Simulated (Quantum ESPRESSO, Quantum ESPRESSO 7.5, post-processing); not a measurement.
# 1T-MgI2, 1 layer: solver and mixing choices

Aim: which eigensolver and mixing brings 1T-MgI2, 1 layer to self-consistency fastest, and whether the result stays the same.

Method: plane-wave DFT, PBE, GBRV ultrasoft pseudopotentials, in Quantum ESPRESSO 7.5.

This is a report of a sequence of runs, with most program output left out.

## Step 1: Starting point

The cell holds 3 atoms: 2 I and 1 Mg. Cell: a = 4.200 Å, b = 4.200 Å, c = 19.592 Å, α = 90.0°, β = 90.0°, γ = 120.0°. It derives from MgI2. Vacuum lies along c.

## Step 2: Self-consistent run: david, local-TF mixing, beta 0.4, history 8

The first run is the reference of the series.

c0.in reads:

```
&control
  prefix = 'c0'
  outdir = './out'
  pseudo_dir = './pseudo'
  calculation = 'scf'
  tprnfor = .true.
/
&system
  ibrav = 0
  nat = 3
  ntyp = 2
  ecutwfc = 40
  ecutrho = 200
  occupations = 'smearing'
  smearing = 'fd'
  degauss = 0.004
  assume_isolated = 'esm'
  esm_bc = 'bc1'
/
&electrons
  conv_thr = 1e-07
  mixing_beta = 0.4
  electron_maxstep = 80
  mixing_mode = 'local-TF'
  diagonalization = 'david'
  mixing_ndim = 8
/
ATOMIC_SPECIES
  I   126.9045  i_pbe_v1.uspp.F.UPF
  Mg  24.3050  mg_pbe_v1.4.uspp.F.UPF
CELL_PARAMETERS angstrom
  4.20000000000000 0.00000000000000 0.00000000000000
  -2.10000000000000 3.63730669589464 0.00000000000000
  0.00000000000000 0.00000000000000 19.59210358589312
ATOMIC_POSITIONS crystal
  I   0.666666666667 0.333333333333 -0.066151742577
  Mg  0.000000000000 0.000000000000 0.000000000000
  I   0.333333333333 0.666666666667 0.066151742577
K_POINTS automatic
  6 6 1 0 0 0
```

Run with:

```bash
$ OMP_NUM_THREADS=1 mpirun -n 4 pw.x -nk 2 -in c0.in > c0.out
```

Elapsed: 30 s, on 4 MPI ranks of Intel Xeon Platinum 8259CL at 2.50GHz (Skylake/Cascade Lake), shared host; peak memory 0.65 GiB; 2 min of CPU time.

Read from the output:

- free energy: -3493.9273 eV
- Fermi energy: -4.223 eV
- valence top, on the run's zero: -6.285 eV
- conduction bottom, on the run's zero: -2.744 eV
- gap by band count: 3.541 eV
- vacuum line at the lower end of the cell, over the valence top: 6.285 eV
- vacuum line at the upper end of the cell, over the valence top: 6.285 eV

Electrostatic potential energy of an electron; zero at the highest filled level of the SCF mesh. The potential energy, planar mean by z:

| z (Å) | potential energy, planar mean (eV) |
| --- | --- |
| -9.5 | 6.28 |
| -9.0 | 6.28 |
| -8.5 | 6.28 |
| -8.0 | 6.28 |
| -7.5 | 6.28 |
| -7.0 | 6.28 |
| -6.5 | 6.28 |
| -6.0 | 6.28 |
| -5.5 | 6.28 |
| -5.0 | 6.28 |
| -4.5 | 6.28 |
| -4.0 | 6.26 |
| -3.5 | 6.20 |
| -3.0 | 5.91 |
| -2.5 | 4.72 |
| -2.0 | -0.916 |
| -1.5 | -9.67 |
| -1.0 | -9.98 |
| -0.5 | -4.67 |
| 0.0 | -5.07 |
| 0.5 | -4.67 |
| 1.0 | -9.98 |
| 1.5 | -9.67 |
| 2.0 | -0.916 |
| 2.5 | 4.72 |
| 3.0 | 5.91 |
| 3.5 | 6.20 |
| 4.0 | 6.26 |
| 4.5 | 6.28 |
| 5.0 | 6.28 |
| 5.5 | 6.28 |
| 6.0 | 6.28 |
| 6.5 | 6.28 |
| 7.0 | 6.28 |
| 7.5 | 6.28 |
| 8.0 | 6.28 |
| 8.5 | 6.28 |
| 9.0 | 6.28 |
| 9.5 | 6.28 |

The program's own clock; routines nest. Time by routine:

| routine | wall time (s) | calls |
| --- | --- | --- |
| PWSCF | 28.86 | 1 |
| electrons | 26.82 | 1 |
| c_bands | 10.38 | 18 |
| cegterg | 9.34 | 72 |
| h_psi | 6.62 | 720 |
| sum_band | 5.8 | 18 |
| mix_rho | 5.41 | 18 |
| vloc_psi | 5.22 | 720 |
| fftw | 4.79 | 10708 |
| newd | 4.1 | 18 |
| ffts | 2.28 | 2004 |
| init_run | 1.39 | 1 |
| v_of_rho | 1.26 | 18 |
| calbec | 0.92 | 808 |

The vacuum levels are read from the outermost 0.7 Å of the cell on either side.

The run needed 17 iterations to bring the estimated error under 1e-07 Ry; the largest force on any atom, held or free, is 2.42 eV/Å, so this geometry is far from relaxed and its levels are not those of the real material.

Inside the slab this potential holds the local part of the pseudopotentials, which can be repulsive at the nuclei; only its value in the vacuum has a meaning of its own.

## Step 3: Self-consistent run: david, plain mixing, beta 0.4, history 8

c1.in is the input of step 2 with these lines changed:

```diff
@@ -1,3 +1,3 @@
 &control
-  prefix = 'c0'
+  prefix = 'c1'
   outdir = './out'
@@ -23,3 +23,3 @@
   electron_maxstep = 80
-  mixing_mode = 'local-TF'
+  mixing_mode = 'plain'
   diagonalization = 'david'
```

Run with:

```bash
$ OMP_NUM_THREADS=1 mpirun -n 4 pw.x -nk 2 -in c1.in > c1.out
```

It took 17 s on 4 MPI ranks; peak memory 0.61 GiB.

Numbers from this step:

```
Fermi energy : -4.909 eV
```

The program's own clock; routines nest. Time by routine:

| routine | wall time (s) | calls |
| --- | --- | --- |
| PWSCF | 16.03 | 1 |
| electrons | 13.98 | 1 |
| c_bands | 7.04 | 12 |
| cegterg | 6.32 | 48 |
| h_psi | 4.46 | 570 |
| sum_band | 3.67 | 12 |
| vloc_psi | 3.51 | 570 |
| fftw | 3.23 | 7264 |
| newd | 2.56 | 12 |
| init_run | 1.36 | 1 |
| v_of_rho | 0.79 | 12 |
| hinit0 | 0.66 | 1 |
| calbec | 0.62 | 634 |
| fft | 0.55 | 166 |

Counted from each run's own zero (the valence top), the vacuum level differs from the first run's by +0 meV.

## Step 4: Ground state: david, plain mixing, beta 0.7, history 8

c2.in is the input of step 3 with these lines changed:

```diff
@@ -1,3 +1,3 @@
 &control
-  prefix = 'c1'
+  prefix = 'c2'
   outdir = './out'
@@ -21,3 +21,3 @@
   conv_thr = 1e-07
-  mixing_beta = 0.4
+  mixing_beta = 0.7
   electron_maxstep = 80
```

Run with:

```bash
$ OMP_NUM_THREADS=1 mpirun -n 4 pw.x -nk 2 -in c2.in > c2.out
```

Wall time 15 s (4 MPI ranks); peak memory 0.49 GiB.

Numbers from this step:

| Property | Result |
| --- | --- |
| Fermi energy | -4.223 eV |
| valence top, on the run's zero | -6.284 eV |
| conduction bottom, on the run's zero | -2.742 eV |
| vacuum line at the lower end of the cell, over the valence top | 6.284 eV |
| vacuum line at the upper end of the cell, over the valence top | 6.284 eV |

The program's own clock; routines nest. Time by routine:

| routine | wall time (s) | calls |
| --- | --- | --- |
| PWSCF | 14.62 | 1 |
| electrons | 12.67 | 1 |
| c_bands | 6.4 | 11 |
| cegterg | 5.81 | 44 |
| h_psi | 4.1 | 545 |
| sum_band | 3.36 | 11 |
| vloc_psi | 3.23 | 545 |
| fftw | 2.92 | 6966 |
| newd | 2.32 | 11 |
| init_run | 1.33 | 1 |
| v_of_rho | 0.69 | 11 |
| hinit0 | 0.64 | 1 |
| calbec | 0.56 | 605 |
| fft | 0.51 | 153 |

Counted from each run's own zero (the valence top), the vacuum level differs from the first run's by -1 meV.

## Step 5: Ground state: david, TF mixing, beta 0.4, history 8

c3.in is the input of step 4 with these lines changed:

```diff
@@ -1,3 +1,3 @@
 &control
-  prefix = 'c2'
+  prefix = 'c3'
   outdir = './out'
@@ -21,5 +21,5 @@
   conv_thr = 1e-07
-  mixing_beta = 0.7
+  mixing_beta = 0.4
   electron_maxstep = 80
-  mixing_mode = 'plain'
+  mixing_mode = 'TF'
   diagonalization = 'david'
```

Run with:

```bash
$ OMP_NUM_THREADS=1 mpirun -n 4 pw.x -nk 2 -in c3.in > c3.out
```

The job ended after 22 s (4 MPI ranks; peak memory 0.63 GiB).

Read from the output:

| Property | Result |
| --- | --- |
| Fermi energy | -4.229 eV |
| valence top, on the run's zero | -6.291 eV |
| conduction bottom, on the run's zero | -2.749 eV |
| gap by band count | 3.542 eV |
| vacuum line at the lower end of the cell, over the valence top | 6.291 eV |
| vacuum line at the upper end of the cell, over the valence top | 6.291 eV |

The program's own clock; routines nest. Time by routine:

| routine | wall time (s) | calls |
| --- | --- | --- |
| PWSCF | 20.79 | 1 |
| electrons | 18.77 | 1 |
| c_bands | 8.81 | 17 |
| cegterg | 7.78 | 68 |
| h_psi | 5.56 | 676 |
| sum_band | 5.1 | 17 |
| vloc_psi | 4.43 | 676 |
| fftw | 4.09 | 9562 |
| newd | 3.77 | 17 |
| init_run | 1.37 | 1 |
| v_of_rho | 1.06 | 17 |
| calbec | 0.75 | 760 |
| fft | 0.7 | 231 |
| hinit0 | 0.65 | 1 |

Counted from each run's own zero (the valence top), the vacuum level differs from the first run's by +6 meV.

## Step 6: SCF with pw.x: david, local-TF mixing, beta 0.7, history 8

c4.in is the input of step 5 with these lines changed:

```diff
@@ -1,3 +1,3 @@
 &control
-  prefix = 'c3'
+  prefix = 'c4'
   outdir = './out'
@@ -21,5 +21,5 @@
   conv_thr = 1e-07
-  mixing_beta = 0.4
+  mixing_beta = 0.7
   electron_maxstep = 80
-  mixing_mode = 'TF'
+  mixing_mode = 'local-TF'
   diagonalization = 'david'
```

Run with:

```bash
$ OMP_NUM_THREADS=1 mpirun -n 4 pw.x -nk 2 -in c4.in > c4.out
```

The job ended after 19 s (4 MPI ranks; peak memory 0.62 GiB; 75 s of CPU time).

This step gave:

- Fermi energy: -4.221 eV
- valence top, on the run's zero: -6.281 eV
- conduction bottom, on the run's zero: -2.740 eV
- gap by band count: 3.541 eV
- vacuum line at the lower end of the cell, over the valence top: 6.281 eV
- vacuum line at the upper end of the cell, over the valence top: 6.281 eV

The program's own clock; routines nest. Time by routine:

| routine | wall time (s) | calls |
| --- | --- | --- |
| PWSCF | 18.32 | 1 |
| electrons | 16.33 | 1 |
| c_bands | 6.44 | 12 |
| cegterg | 5.83 | 48 |
| h_psi | 4.08 | 519 |
| sum_band | 3.69 | 12 |
| vloc_psi | 3.21 | 519 |
| mix_rho | 3.1 | 12 |
| fftw | 2.94 | 7112 |
| newd | 2.53 | 12 |
| ffts | 1.41 | 1254 |
| init_run | 1.35 | 1 |
| v_of_rho | 0.76 | 12 |
| hinit0 | 0.65 | 1 |

Counted from each run's own zero (the valence top), the vacuum level differs from the first run's by -4 meV.

## Step 7: Ground state: david, local-TF mixing, beta 0.2, history 8

c5.in is the input of step 6 with these lines changed:

```diff
@@ -1,3 +1,3 @@
 &control
-  prefix = 'c4'
+  prefix = 'c5'
   outdir = './out'
@@ -21,3 +21,3 @@
   conv_thr = 1e-07
-  mixing_beta = 0.7
+  mixing_beta = 0.2
   electron_maxstep = 80
```

Run with:

```bash
$ OMP_NUM_THREADS=1 mpirun -n 4 pw.x -nk 2 -in c5.in > c5.out
```

Wall time 26 s (4 MPI ranks); peak memory 0.64 GiB.

Read from the output:

| Item | Value |
| --- | --- |
| Fermi energy | -4.222 eV |
| valence top, on the run's zero | -6.283 eV |
| conduction bottom, on the run's zero | -2.742 eV |
| vacuum line at the lower end of the cell, over the valence top | 6.283 eV |
| vacuum line at the upper end of the cell, over the valence top | 6.283 eV |

The program's own clock; routines nest. Time by routine:

| routine | wall time (s) | calls |
| --- | --- | --- |
| PWSCF | 25.01 | 1 |
| electrons | 23.07 | 1 |
| c_bands | 8.02 | 18 |
| cegterg | 7.14 | 72 |
| sum_band | 5.47 | 18 |
| h_psi | 5.14 | 584 |
| mix_rho | 4.87 | 18 |
| vloc_psi | 4.05 | 584 |
| fftw | 3.76 | 9258 |
| newd | 3.72 | 18 |
| ffts | 1.97 | 2004 |
| init_run | 1.32 | 1 |
| v_of_rho | 1.14 | 18 |
| calbec | 0.73 | 672 |

Counted from each run's own zero (the valence top), the vacuum level differs from the first run's by -2 meV.

## Step 8: SCF with pw.x: david, local-TF mixing, beta 0.4, history 4

c6.in is the input of step 7 with these lines changed:

```diff
@@ -1,3 +1,3 @@
 &control
-  prefix = 'c5'
+  prefix = 'c6'
   outdir = './out'
@@ -21,3 +21,3 @@
   conv_thr = 1e-07
-  mixing_beta = 0.2
+  mixing_beta = 0.4
   electron_maxstep = 80
@@ -25,3 +25,3 @@
   diagonalization = 'david'
-  mixing_ndim = 8
+  mixing_ndim = 4
 /
```

Run with:

```bash
$ OMP_NUM_THREADS=1 mpirun -n 4 pw.x -nk 2 -in c6.in > c6.out
```

Run time: 23 s. Hardware: 4 MPI ranks; peak memory 0.51 GiB.

This step gave:

| Item | Value |
| --- | --- |
| Fermi energy | -4.221 eV |
| conduction bottom, on the run's zero | -2.741 eV |
| gap by band count | 3.542 eV |

The program's own clock; routines nest. Time by routine:

| routine | wall time (s) | calls |
| --- | --- | --- |
| PWSCF | 22.57 | 1 |
| electrons | 20.54 | 1 |
| c_bands | 8.06 | 15 |
| cegterg | 7.07 | 60 |
| h_psi | 4.99 | 614 |
| sum_band | 4.49 | 15 |
| vloc_psi | 3.92 | 614 |
| mix_rho | 3.81 | 15 |
| fftw | 3.51 | 8860 |
| newd | 3.35 | 15 |
| ffts | 1.58 | 1629 |
| init_run | 1.39 | 1 |
| v_of_rho | 1.02 | 15 |
| calbec | 0.69 | 690 |

Counted from each run's own zero (the valence top), the vacuum level differs from the first run's by -2 meV.

## Step 9: SCF with pw.x: cg, local-TF mixing, beta 0.4, history 8

c7.in is the input of step 8 with these lines changed:

```diff
@@ -1,3 +1,3 @@
 &control
-  prefix = 'c6'
+  prefix = 'c7'
   outdir = './out'
@@ -24,4 +24,4 @@
   mixing_mode = 'local-TF'
-  diagonalization = 'david'
-  mixing_ndim = 4
+  diagonalization = 'cg'
+  mixing_ndim = 8
 /
```

Run with:

```bash
$ OMP_NUM_THREADS=1 mpirun -n 4 pw.x -nk 2 -in c7.in > c7.out
```

Run time: 17 s. Hardware: 4 MPI ranks; peak memory 0.6 GiB.

This step gave:

| Quantity | Value |
| --- | --- |
| Fermi energy | -4.902 eV |
| valence top, on the run's zero | -6.277 eV |
| conduction bottom, on the run's zero | -2.736 eV |
| gap by band count | 3.541 eV |
| vacuum line at the lower end of the cell, over the valence top | 6.277 eV |
| vacuum line at the upper end of the cell, over the valence top | 6.277 eV |

The program's own clock; routines nest. Time by routine:

| routine | wall time (s) | calls |
| --- | --- | --- |
| PWSCF | 16.64 | 1 |
| electrons | 14.69 | 1 |
| c_bands | 5.96 | 11 |
| ccgdiagg | 5.04 | 44 |
| h_psi | 4.16 | 1907 |
| hs_1psi | 3.89 | 1867 |
| sum_band | 3.25 | 11 |
| vloc_psi | 2.7 | 1907 |
| mix_rho | 2.64 | 11 |
| fftw | 2.33 | 5718 |
| newd | 2.32 | 11 |
| init_run | 1.34 | 1 |
| ffts | 1.18 | 1129 |
| calbec | 1.06 | 3834 |

Counted from each run's own zero (the valence top), the vacuum level differs from the first run's by -8 meV.

## Step 10: Self-consistent run: ppcg, local-TF mixing, beta 0.4, history 8

c8.in is the input of step 9 with these lines changed:

```diff
@@ -1,3 +1,3 @@
 &control
-  prefix = 'c7'
+  prefix = 'c8'
   outdir = './out'
@@ -24,3 +24,3 @@
   mixing_mode = 'local-TF'
-  diagonalization = 'cg'
+  diagonalization = 'ppcg'
   mixing_ndim = 8
```

Run with:

```bash
$ OMP_NUM_THREADS=1 mpirun -n 4 pw.x -nk 2 -in c8.in > c8.out
```

Run time: 0.7 s. Hardware: 4 MPI ranks; peak memory 0.09 GiB.

The program refused the input before any cycle.

The fault put into the input: an eigensolver that this release has dropped (electrons.diagonalization = "ppcg").

The message: “iosys (1): PPCG diagonalization not supported anymore (Dec. 2024)”. This release no longer has that solver; david, paro or rmm-davidson serve.

## Step 11: Ground state: paro, local-TF mixing, beta 0.4, history 8

c9.in is the input of step 10 with these lines changed:

```diff
@@ -1,3 +1,3 @@
 &control
-  prefix = 'c8'
+  prefix = 'c9'
   outdir = './out'
@@ -24,3 +24,3 @@
   mixing_mode = 'local-TF'
-  diagonalization = 'ppcg'
+  diagonalization = 'paro'
   mixing_ndim = 8
```

Run with:

```bash
$ OMP_NUM_THREADS=1 mpirun -n 4 pw.x -nk 2 -in c9.in > c9.out
```

Run time: 30 s. Hardware: 4 MPI ranks; peak memory 0.6 GiB.

Numbers from this step:

- Fermi energy: -4.907 eV
- valence top, on the run's zero: -6.284 eV
- conduction bottom, on the run's zero: -2.742 eV
- vacuum line at the lower end of the cell, over the valence top: 6.284 eV
- vacuum line at the upper end of the cell, over the valence top: 6.284 eV

The program's own clock; routines nest. Time by routine:

| routine | wall time (s) | calls |
| --- | --- | --- |
| PWSCF | 29.69 | 1 |
| electrons | 27.62 | 1 |
| c_bands | 17.17 | 12 |
| paro_k | 15.8 | 48 |
| h_psi | 10.67 | 1461 |
| vloc_psi | 8.13 | 1461 |
| fftw | 6.91 | 15582 |
| sum_band | 3.92 | 12 |
| mix_rho | 3.22 | 12 |
| newd | 2.73 | 12 |
| calbec | 1.57 | 1525 |
| h_psi:calbec | 1.46 | 1461 |
| ffts | 1.45 | 1254 |
| init_run | 1.37 | 1 |

Counted from each run's own zero (the valence top), the vacuum level differs from the first run's by -1 meV.

## Step 12: Self-consistent run: rmm-davidson, local-TF mixing, beta 0.4, history 8

c10.in is the input of step 11 with these lines changed:

```diff
@@ -1,3 +1,3 @@
 &control
-  prefix = 'c9'
+  prefix = 'c10'
   outdir = './out'
@@ -24,3 +24,3 @@
   mixing_mode = 'local-TF'
-  diagonalization = 'paro'
+  diagonalization = 'rmm-davidson'
   mixing_ndim = 8
```

Run with:

```bash
$ OMP_NUM_THREADS=1 mpirun -n 4 pw.x -nk 2 -in c10.in > c10.out
```

Wall time 19 s (4 MPI ranks); peak memory 0.65 GiB.

This step gave:

| Quantity | Value |
| --- | --- |
| Fermi energy | -4.908 eV |
| valence top, on the run's zero | -6.283 eV |
| vacuum line at the lower end of the cell, over the valence top | 6.283 eV |
| vacuum line at the upper end of the cell, over the valence top | 6.283 eV |

The program's own clock; routines nest. Time by routine:

| routine | wall time (s) | calls |
| --- | --- | --- |
| PWSCF | 18.36 | 1 |
| electrons | 16.36 | 1 |
| c_bands | 5.92 | 13 |
| sum_band | 3.91 | 13 |
| h_psi | 3.85 | 447 |
| mix_rho | 3.2 | 13 |
| vloc_psi | 3.04 | 447 |
| fftw | 2.83 | 6908 |
| newd | 2.71 | 13 |
| crmmdiagg | 1.77 | 32 |
| ffts | 1.43 | 1379 |
| init_run | 1.38 | 1 |
| wfcrot | 0.85 | 36 |
| v_of_rho | 0.82 | 13 |

Counted from each run's own zero (the valence top), the vacuum level differs from the first run's by -2 meV.

## Step 13: The series side by side

All levels:

| level | vacuum level over the valence top (eV) | its change from the first (meV) | energy from the first (meV an atom) | SCF iterations | wall time (s) | peak memory (GiB) | CPU time (s) |
| --- | --- | --- | --- | --- | --- | --- | --- |
| david, local-TF mixing, beta 0.4, history 8 | 6.285 | 0 | 0 | 17 | 29.61 | 0.65 | 117.5 |
| david, plain mixing, beta 0.4, history 8 | 6.285 | 0.215 | 4.54e-5 | 11 | 16.78 | 0.61 | 66.15 |
| david, plain mixing, beta 0.7, history 8 | 6.284 | -1.15 | 3.63e-4 | 10 | 15.33 | 0.49 | 60.48 |
| david, TF mixing, beta 0.4, history 8 | 6.291 | 5.675 | 0 | 16 | 21.5 | 0.63 | 85.14 |
| david, local-TF mixing, beta 0.7, history 8 | 6.281 | -3.57 | 7.71e-4 | 11 | 19.04 | 0.62 | 75.28 |
| david, local-TF mixing, beta 0.2, history 8 | 6.283 | -2.065 | 4.54e-5 | 17 | 25.73 | 0.64 | 102 |
| david, local-TF mixing, beta 0.4, history 4 | 6.283 | -2.288 | 0 | 14 | 23.29 | 0.51 | 92.29 |
| cg, local-TF mixing, beta 0.4, history 8 | 6.277 | -7.655 | 9.07e-5 | 10 | 17.36 | 0.6 | 68.58 |
| paro, local-TF mixing, beta 0.4, history 8 | 6.284 | -1.322 | 0 | 11 | 30.4 | 0.6 | 120.7 |
| rmm-davidson, local-TF mixing, beta 0.4, history 8 | 6.283 | -1.702 | -4.54e-5 | 12 | 19.07 | 0.65 | 75.42 |

## Step 14: What came out

* fastest: david, plain mixing, beta 0.7, history 8: 15 s, 10 iterations
* slowest that converged: paro, local-TF mixing, beta 0.4, history 8: 30 s, 11 iterations
* fewest iterations: david, plain mixing, beta 0.7, history 8: 10
* largest change of the vacuum level: 8 meV

In words: The fastest choice is david, plain mixing, beta 0.7, history 8: 15 s, 10 iterations. The converged runs took 10 to 17 iterations and agree within 13 meV in the vacuum level; counts also move with the parallel layout and the random start, so differences of a few iterations rank nothing. Refused or stopped by an error: ppcg, local-TF mixing, beta 0.4, history 8. The times come from a shared host and are rough. Peak memory is sampled during the run and can miss the peak. The geometry is as built, not relaxed.

[Logs are printed without paths, hosts, clocks, repeated set-up lines and the standing remarks that a program may print on its own settings, such as how far it seeks lower states.]

[Hosts, paths, dates, database ids (printed as entryN), source tags and the programs' standing remarks are cut or masked in the printed files.]

[Maps of the electrostatic potential energy from the unnamed code leave out the sawtooth potential of an applied field or a dipole correction, so their vacuum need not be flat; planar profiles and work functions include it.]
